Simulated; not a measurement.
# Hf2COS MXene bilayer (AA) in a perpendicular field, part 3 of 4

Wanted: the out-of-plane response of the Hf2COS MXene bilayer (AA). A positive field points along +c.

Plane-wave DFT, LDA, built-in PAW (the session's first sound run).

So far. Step 8 (Atoms held, field -0.25 V/Å): The dipole is -0.0968 e·Å, -0.181 e·Å from its value without field.

**9. Response, atoms held**

This step: plane-wave DFT, LDA, built-in PAW; response to a field along the normal, atoms held.

The dipoles give the slope, and the difference of two potentials shows where the field is screened.

This step gave:

```
equivalent conductor thickness p/(ε₀AE) : 13.96 Å
distance between the outer atoms        : 12.58 Å
```

Table of dipole of the cell by applied field:

| applied field (V/Å) | dipole of the cell (e·Å) |
| --- | --- |
| -0.250 | -0.0968 |
| -0.030 | 0.0628 |
| 0.000 | 0.0845 |
| 0.030 | 0.106 |
| 0.150 | 0.193 |
| 0.250 | 0.266 |

Local field over the applied field, running mean. From the potentials at -0.03 and 0.03 V/Å; running mean over 2.5 Å. Table of local field over applied field by z:

| z (Å) | local field over applied field |
| --- | --- |
| 4.5 | 0.999 |
| 5.0 | 0.998 |
| 5.5 | 0.993 |
| 6.0 | 0.977 |
| 6.5 | 0.933 |
| 7.0 | 0.837 |
| 7.5 | 0.687 |
| 8.0 | 0.510 |
| 8.5 | 0.324 |
| 9.0 | 0.163 |
| 9.5 | 0.0636 |
| 10.0 | 0.0246 |
| 10.5 | 0.0141 |
| 11.0 | 0.0173 |
| 11.5 | 0.0194 |
| 12.0 | 0.0146 |
| 12.5 | 0.00842 |
| 13.0 | 0.00616 |
| 13.5 | 0.0126 |
| 14.0 | 0.0235 |
| 14.5 | 0.0295 |
| 15.0 | 0.0290 |
| 15.5 | 0.0243 |
| 16.0 | 0.0169 |
| 16.5 | 0.0112 |
| 17.0 | 0.00969 |
| 17.5 | 0.0105 |
| 18.0 | 0.0113 |
| 18.5 | 0.0151 |
| 19.0 | 0.0236 |
| 19.5 | 0.0356 |
| 20.0 | 0.0516 |
| 20.5 | 0.0906 |
| 21.0 | 0.163 |
| 21.5 | 0.283 |
| 22.0 | 0.439 |
| 22.5 | 0.612 |
| 23.0 | 0.769 |
| 23.5 | 0.892 |
| 24.0 | 0.960 |
| 24.5 | 0.987 |
| 25.0 | 0.996 |
| 25.5 | 0.999 |
| 26.0 | 1.000 |

Electrons, planar mean, per unit field. The induced electron density by z:

z (Å), induced electron density (e/Å³ per V/Å) and a bar from the least value:
```
      4.5    0.00000 ##############
      5.0    0.00001 ##############
      5.5    0.00003 ##############
      6.0    0.00010 ##############
      6.5    0.00031 ###############
      7.0    0.00092 ##################
      7.5    0.00219 ########################
      8.0    0.00353 ##############################
      8.5    0.00241 #########################
      9.0    0.00124 ####################
      9.5    0.00077 #################
     10.0   -0.00047 ############
     10.5   -0.00046 ############
     11.0    0.00004 ##############
     11.5    0.00010 ##############
     12.0    0.00050 ################
     12.5   -0.00006 ##############
     13.0   -0.00020 #############
     13.5   -0.00007 ##############
     14.0   -0.00017 #############
     14.5   -0.00013 #############
     15.0    0.00002 ##############
     15.5    0.00025 ###############
     16.0    0.00017 ###############
     16.5    0.00004 ##############
     17.0   -0.00004 ##############
     17.5   -0.00022 #############
     18.0   -0.00001 ##############
     18.5    0.00024 ###############
     19.0   -0.00011 #############
     19.5   -0.00018 #############
     20.0   -0.00062 ###########
     20.5    0.00004 ##############
     21.0   -0.00033 ############
     21.5   -0.00179 ######
     22.0   -0.00272 ##
     22.5   -0.00308 
     23.0   -0.00151 #######
     23.5   -0.00054 ############
     24.0   -0.00017 #############
     24.5   -0.00005 ##############
     25.0   -0.00001 ##############
     25.5    0.00000 ##############
     26.0    0.00000 ##############
```

By hand: between -0.03 and 0.03 V/Å the dipole changes by 0.04356 e·Å, a slope of 0.7260 e·Å²/V. A perfect conductor of thickness t has p = ε₀AEt, so t = 180.95 × 0.7260 / 9.411 = 13.96 Å (e/ε₀ = 180.95 V·Å, A in Å²).

The induced dipole is that of a conductor 13.96 Å thick.

**10. With spin-orbit coupling, k-mesh 12×12×1**

This step: plane-wave DFT, PBE, fully relativistic PAW with spin-orbit coupling.

Heavy atoms split their bands by spin-orbit coupling, so this run uses fully relativistic files and two-component states.

input.yaml reads:

```yaml
crystal:
  lattice:
    - [3.2964894399, 0.0, 0.0]
    - [-1.64824472, 2.8548435983, 0.0]
    - [0.0, 0.0, 30.5835276738]
  atoms:
    - { symbol: S, position: [0.3333333333, 0.6666666667, 0.2942760592] }
    - { symbol: Hf, position: [0.6666666667, 0.3333333333, 0.3466288221] }
    - { symbol: C, position: [0.0, 0.0, 0.3877923023] }
    - { symbol: Hf, position: [0.3333333333, 0.6666666667, 0.4338471977] }
    - { symbol: O, position: [0.6666666667, 0.3333333333, 0.4593874431] }
    - { symbol: S, position: [0.3333333333, 0.6666666667, 0.5384469604] }
    - { symbol: Hf, position: [0.6666666667, 0.3333333333, 0.5906621522] }
    - { symbol: C, position: [0.0, 0.0, 0.6323590316] }
    - { symbol: Hf, position: [0.3333333333, 0.6666666667, 0.6769038171] }
    - { symbol: O, position: [0.6666666667, 0.3333333333, 0.7057239408] }
kpoints:
  mp_grid: { grid: [12, 12, 1] }
  band_path:
    path: [[0, 0, 0], [0.5, 0, 0], [0.33333333, 0.33333333, 0], [0, 0, 0]]
    npoints: 16
hamiltonian:
  xc: pbe
  pseudopotentials: { kind: paw_fr }
magnetization:
  noncollinear: true
  spin_orbit: true
scf:
  occupations: { method: fermi_dirac, width: 0.05 }
  convergence: { dr2_threshold: 1.0e-09 }
efield:
  axis: 3
  dipole_correction: true
  ramp_position: 0.97
  ramp_width: 0.06
  amplitude: 0
output:
  write_potential: true
  write_density: true
  volumetric_format: npy
```

Command:

```console
> dft run input.yaml --threads 4 --pin off --max-ram 6144MiB --backend cpu --events-out ev --progress --plain --runs-dir out
```

Numbers of over 12 decimals in the logs are rounded to 6 here.

The log of the run:

```text
[...]
non-collinear run that drives no moment, with spin-orbit: no starting moment large enough to seed its density (crystal.atoms[].spin), no starting occupations that ask for one, no magnetisation constraint and no magnetic field, so the semilocal B_xc is pinned to zero
Crystal: 10 atoms, lattice volume = 287.820 Å³
Basis set: ecut = 420 eV, 5719 PW (Γ)
Bands: 164, of which v1, the nominal top of the filled ones, is band 136 counted from 1 (135 counted from 0)
Symmetry: 6 space group operations + 6 with time reversal
[...]
k-points: 19 of 144 (time reversal used)
Projection manifold: j_resolved (fully-relativistic pseudo-atomic orbitals)
[...]
SCF iter   1: F=—  HF=-66422.311875 eV  |F-HF|=—  |Δ(HF+E_count)|=         —  Δρ=9.63e-2  dr2=3.70e1  dr2_m=0.00e0 (ungated)  ethr=3.10e-3  |M|=0.00e0 ∫|m|=0.00e0 μB  |m|>n=0.0e0 m-floor=0.0e0 τ_xc=0.0e0  β_m=1.00  p=0.000 e·Å  D=6.16e-9 V/Å  ΔV_dip=-0.00 eV  dr2_dipole=8.16e-2  V_vac-E_F(+/−)=8.18/8.18 eV  ⟨swp⟩=8.1  Hψ=15876  notcnv=0  defer=25
[...]
spin=Noncollinear: LDOS preconditioning applied to the charge; magnetization (m_x, m_y, m_z) channels mix plain (no charge-response kernel on spin).
SCF iter   2: F=—  HF=-66458.773263 eV  |F-HF|=—  |Δ(HF+E_count)|=    3.65e1  Δρ=2.27e-1  dr2=2.28e2  dr2_m=0.00e0 (ungated)  ethr=3.10e-3  |M|=0.00e0 ∫|m|=0.00e0 μB  |m|>n=0.0e0 m-floor=0.0e0 τ_xc=0.0e0  β_m=0.58  p=0.144 e·Å  D=9.03e-2 V/Å  ΔV_dip=-2.76 eV  dr2_dipole=6.33e0  V_vac-E_F(+/−)=-0.16/2.60 eV  ⟨swp⟩=9.3  Hψ=11279  notcnv=0  defer=380  recentre
[...]
SCF iter  15: F=-66412.749360 eV  HF=-66412.749360 eV  |F-HF|=4.37e-11  |Δ(HF+E_count)|=   1.19e-9  Δρ=2.91e-7  dr2=3.04e-10  dr2_m=0.00e0 (ungated)  ethr=1.00e-12  |M|=0.00e0 ∫|m|=0.00e0 μB  |m|>n=0.0e0 m-floor=0.0e0 τ_xc=0.0e0  p=0.099 e·Å  D=6.23e-2 V/Å  ΔV_dip=-1.90 eV  dr2_dipole=3.21e-12  V_vac-E_F(+/−)=4.42/6.32 eV  ⟨swp⟩=17.3  Hψ=16139  notcnv=0
SCF 1 converged in 15 iterations: F = -66412.749360 eV  dr2 = 3.04e-10
[...]
SCF converged after 15 iterations
Magnetization: |M| = 0.0000 μB,  M = (+0.0000, +0.0000, +0.0000) μB
Absolute magnetization: 0.0000 μB (∫|m|)
  site 0: m = (+0.0000, +0.0000, +0.0000) μB, |m| = 0.0000 μB  (R = 1.03 Å)
  site 1: m = (+0.0000, +0.0000, +0.0000) μB, |m| = 0.0000 μB  (R = 0.94 Å)
  site 2: m = (+0.0000, +0.0000, +0.0000) μB, |m| = 0.0000 μB  (R = 0.94 Å)
  site 3: m = (+0.0000, +0.0000, +0.0000) μB, |m| = 0.0000 μB  (R = 0.85 Å)
  site 4: m = (+0.0000, +0.0000, +0.0000) μB, |m| = 0.0000 μB  (R = 0.85 Å)
  site 5: m = (+0.0000, +0.0000, +0.0000) μB, |m| = 0.0000 μB  (R = 1.02 Å)
  site 6: m = (+0.0000, +0.0000, +0.0000) μB, |m| = 0.0000 μB  (R = 0.95 Å)
  site 7: m = (+0.0000, +0.0000, +0.0000) μB, |m| = 0.0000 μB  (R = 0.95 Å)
  site 8: m = (+0.0000, +0.0000, +0.0000) μB, |m| = 0.0000 μB  (R = 0.87 Å)
  site 9: m = (+0.0000, +0.0000, +0.0000) μB, |m| = 0.0000 μB  (R = 0.87 Å)
Free energy (F): -66412.749360 eV
[...]
Internal energy: -66412.742091 eV  (E = F + TS)
E sigma→0 (E₀):  -66412.745725 eV
Entropy (-TS):   -0.007269 eV (-0.727 meV/atom)
Fermi energy:    5.138326 eV
Dipole field:    D = 0.062264 V/Å  (p = 0.099036 e·Å, saw-weighted, corrected)
Work function:   Φ+ = 4.4182 eV   Φ− = 6.3224 eV
[...]
--- Band table (eV; the first three rows and the last of 19) ---
  k-point 0: bands = [... 132 lower, 5.7155, 5.7155, 5.8328, 5.8328, 6.5204, 6.5204, 6.6141, 6.6141, ... 24 higher]
  k-point 1: bands = [... 132 lower, 5.0263, 5.1262, 5.4092, 5.4420, 6.3741, 6.4560, 6.8633, 6.9403, ... 24 higher]
  k-point 2: bands = [... 132 lower, 4.5554, 4.6371, 4.9042, 4.9411, 5.9436, 5.9922, 6.5145, 6.5730, ... 24 higher]
  k-point 18: bands = [... 132 lower, 2.9908, 3.1036, 3.2455, 3.2838, 7.2282, 7.3333, 7.4860, 7.5978, ... 24 higher]
```

It took 3.1 min on 4 threads of Intel Xeon 6975P-C (Granite Rapids), shared host; peak memory 4.1 GiB; 12 min of CPU time.

Numbers from this step:

```
energy at zero smearing        : -66412.7457 eV
work function, upper face      : 4.418 eV
work function, lower face      : 6.322 eV
dipole along the normal        : 0.09904 e·Å
step between the vacuum levels : -1.904 eV
```

Electronic bands along the path, in eV, zero at the Fermi level:

| point | band 133 | band 134 | band 135 | band 136 | band 137 | band 138 | band 139 | band 140 |
| --- | --- | --- | --- | --- | --- | --- | --- | --- |
| Γ | 0.58 | 0.58 | 0.69 | 0.69 | 1.38 | 1.38 | 1.48 | 1.48 |
| halfway | -0.89 | -0.84 | -0.52 | -0.49 | 0.34 | 0.39 | 1.01 | 1.06 |
| M | -1.07 | -1.07 | -0.55 | -0.55 | -0.22 | -0.22 | 0.54 | 0.54 |
| halfway | -1.98 | -1.91 | -1.40 | -1.38 | 0.97 | 1.02 | 1.62 | 1.68 |
| K | -2.15 | -2.03 | -1.89 | -1.85 | 2.09 | 2.19 | 2.35 | 2.46 |
| halfway | -1.48 | -1.39 | -0.90 | -0.82 | 1.25 | 1.33 | 1.68 | 1.71 |
| Γ | 0.58 | 0.58 | 0.69 | 0.69 | 1.38 | 1.38 | 1.48 | 1.48 |

The work function of the upper face is 4.42 eV.

**11. With spin-orbit coupling, k-mesh 12×12×1, field 0.2 V/Å**

The same in a field along the normal.

Edit input.yaml of step 10 so:

```diff
@@ -18,5 +18,3 @@
   mp_grid: { grid: [12, 12, 1] }
-  band_path:
-    path: [[0, 0, 0], [0.5, 0, 0], [0.33333333, 0.33333333, 0], [0, 0, 0]]
-    npoints: 16
+  band_path: { path: [[0, 0, 0], [0.12, 0, 0]], npoints: 24 }
 hamiltonian:
@@ -35,3 +33,3 @@
   ramp_width: 0.06
-  amplitude: 0
+  amplitude: 0.2
 output:
```

The log of the run:

```text
[...]
Crystal: 10 atoms, lattice volume = 287.820 Å³
Basis set: ecut = 420 eV, 5719 PW (Γ)
Bands: 164, of which v1, the nominal top of the filled ones, is band 136 counted from 1 (135 counted from 0)
Symmetry: 6 space group operations + 6 with time reversal
[...]
k-points: 19 of 144 (time reversal used)
[...]
k-point 0: bands = [... 132 lower, 5.6687, 5.6687, 5.7860, 5.7860, 6.5168, 6.5168, 6.6111, 6.6111, ... 24 higher]
  k-point 1: bands = [... 132 lower, 4.9797, 5.0782, 5.3630, 5.3954, 6.3705, 6.4524, 6.8201, 6.9147, ... 24 higher]
  k-point 2: bands = [... 132 lower, 4.5000, 4.5818, 4.8572, 4.8938, 5.9396, 5.9886, 6.4702, 6.5288, ... 24 higher]
  k-point 18: bands = [... 132 lower, 2.9312, 3.0393, 3.2004, 3.2417, 7.2267, 7.3323, 7.4496, 7.5693, ... 24 higher]
[key lines of the parts left out:]
SCF converged after 14 iterations
Magnetization: |M| = 0.0000 μB,  M = (+0.0000, +0.0000, +0.0000) μB
Free energy (F): -66412.783644 eV
Fermi energy:    5.119196 eV
Dipole field:    D = 0.153254 V/Å  (p = 0.243766 e·Å, saw-weighted, corrected)
```

Run time: 2.1 min. Hardware: 4 threads; peak memory 4.2 GiB.

This step gave:

```
energy at zero smearing : -66412.7803 eV
dipole along the normal : 0.2438 e·Å
```

The dipole is 0.244 e·Å.

**12. Spin splitting near the zone centre**

This step: plane-wave DFT, PBE, fully relativistic PAW with spin-orbit coupling; spin splitting near the zone centre.

Levels that meet at the zone centre are followed outwards; a split that grows in proportion to k gives the Rashba parameter as ΔE/2k.

This step gave:

| Property | Result |
| --- | --- |
| largest split over 2k that stays linear in k | 1.101 eV Å |

Groups of levels that meet at the zone centre and whose split, tested at two k, grows in proportion to k or stays under 1 meV; groups that fail this test are left out. Spin splitting, by row:

| level at the first point (eV from the Fermi level) | states | split at k = 0.033 1/A (eV) | split over 2k (eV Å) |
| --- | --- | --- | --- |
| -2.407 | 2 | 6.00e-4 | 0 |
| -1.534 | 2 | 0.0088 | 0.1333 |
| -0.7674 | 2 | 0.002 | 0.03029 |
| 1.398 | 2 | 0.0611 | 0.9254 |
| 2.204 | 2 | 0.0727 | 1.101 |

**13. A changed input**

This step: plane-wave DFT, LDA, built-in PAW, but for the change named below.

A run with a changed input: it repeats the earlier run at 0.03 V/Å with kpoints.mp_grid.grid from [18, 18, 1] to [22, 22, 1], hamiltonian.xc from lda to rpbe and kpoints.mp_grid.shift to [0.5, 0.5, 0.0].

input.yaml, the sections that differ from step 11:

```yaml
kpoints:
  mp_grid: { grid: [22, 22, 1], shift: [0.5, 0.5, 0.0] }
  band_path:
    path: [[0, 0, 0], [0.5, 0, 0], [0.33333333, 0.33333333, 0], [0, 0, 0]]
    npoints: 16
hamiltonian:
  xc: rpbe
scf:
  occupations: { method: fermi_dirac, width: 0.05 }
  convergence: { dr2_threshold: 1.0e-10 }
efield:
  axis: 3
  dipole_correction: true
  ramp_position: 0.97
  ramp_width: 0.06
  amplitude: 0.03
# crystal, output: as in step 11
# magnetization: removed
```

The log of the run:

```text
Warning: crystal.symmetry: narrowed to the stabiliser of the k-point mesh — unitary ops 6 → 2; excluded 4 operations that carry a point of the 22×22×1 mesh (shift [0.5, 0.5, 0]) off the mesh (the run samples exactly the mesh kpoints.mp_grid names, as under crystal.symmetry.detect: false, and its converged state has the mesh's symmetry, not the crystal's; ε∞, the Born charges and the force constants of a linear response (`dielectric:` by the response, `phonons.method: dfpt`) are averaged over those of the crystal's operations that the state keeps within a tolerance, where `mesh_tensors`, `unaveraged_element` or `gamma_mean_max_change_ev_ang2` stands beside them; [rest of the remark cut]
[...]
Crystal: 10 atoms, lattice volume = 287.820 Å³
Basis set: ecut = 420 eV, 5719 PW (Γ)
Bands: 82, of which v1, the nominal top of the filled ones, is band 68 counted from 1 (67 counted from 0)
Symmetry: 2 space group operations
k-points: 132 of 484 (time reversal used)
[...]
SCF iter   1: F=—  HF=-66409.971295 eV  |F-HF|=—  |Δ(HF+E_count)|=         —  Δρ=9.61e-2  dr2=3.68e1  ethr=3.10e-3  p=0.023 e·Å  D=1.44e-2 V/Å  ΔV_dip=-0.44 eV  dr2_dipole=1.05e-1  V_vac-E_F(+/−)=8.26/7.86 eV  ⟨swp⟩=8.0  Hψ=43046  notcnv=0  defer=305
[...]
SCF iter  18: F=-66400.604634 eV  HF=-66400.604634 eV  |F-HF|=1.75e-10  |Δ(HF+E_count)|=  3.20e-10  Δρ=1.31e-7  dr2=9.03e-11  ethr=1.00e-12  p=0.124 e·Å  D=7.81e-2 V/Å  ΔV_dip=-2.39 eV  dr2_dipole=1.49e-12  V_vac-E_F(+/−)=4.44/5.99 eV  ⟨swp⟩=15.2  Hψ=54300  notcnv=0
SCF 1 converged in 18 iterations: F = -66400.604634 eV  dr2 = 9.03e-11
[...]
SCF converged after 18 iterations
Free energy (F): -66400.604634 eV
[...]
Internal energy: -66400.595597 eV  (E = F + TS)
E sigma→0 (E₀):  -66400.600116 eV
Entropy (-TS):   -0.009037 eV (-0.904 meV/atom)
Fermi energy:    5.283520 eV
Dipole field:    D = 0.078078 V/Å  (p = 0.124191 e·Å, saw-weighted, corrected)
Work function:   not extracted (applied field tilts the vacuum); planar V_es + V_field profile in the machine report
[...]
--- Band table (eV; the first three rows and the last of 132) ---
  k-point 0: bands = [... 64 lower, 5.1134, 5.2139, 5.6687, 5.7622, 6.7435, 6.8612, 7.0291, 7.2148, ... 10 higher]
  k-point 1: bands = [... 64 lower, 4.6373, 4.9731, 5.2017, 5.5067, 6.6231, 7.0442, 7.1132, 7.3397, ... 10 higher]
  k-point 2: bands = [... 64 lower, 4.3658, 4.6930, 4.8185, 5.2142, 6.4010, 6.9033, 7.3293, 7.6676, ... 10 higher]
  k-point 131: bands = [... 64 lower, 3.3684, 3.9881, 4.1602, 4.6449, 5.0701, 5.8050, 8.0909, 8.7085, ... 10 higher]
```

Wall time 89 s (4 threads); peak memory 3.1 GiB; 5.9 min of CPU time.

Numbers from this step:

| Property | Result |
| --- | --- |
| energy at zero smearing | -66400.6001 eV |
| dipole along the normal | 0.1242 e·Å |

(Part 3 of 4 ends here.)

[Logs are printed without paths, hosts, clocks, repeated set-up lines and the standing remarks that a program may print on its own settings, such as how far it seeks lower states.]

[Hosts, paths, dates, database ids (printed as entryN), source tags and the programs' standing remarks are cut or masked in the printed files.]

[Maps of the electrostatic potential energy from the program leave out the sawtooth potential of an applied field or a dipole correction, so their vacuum need not be flat; planar profiles and work functions include it.]
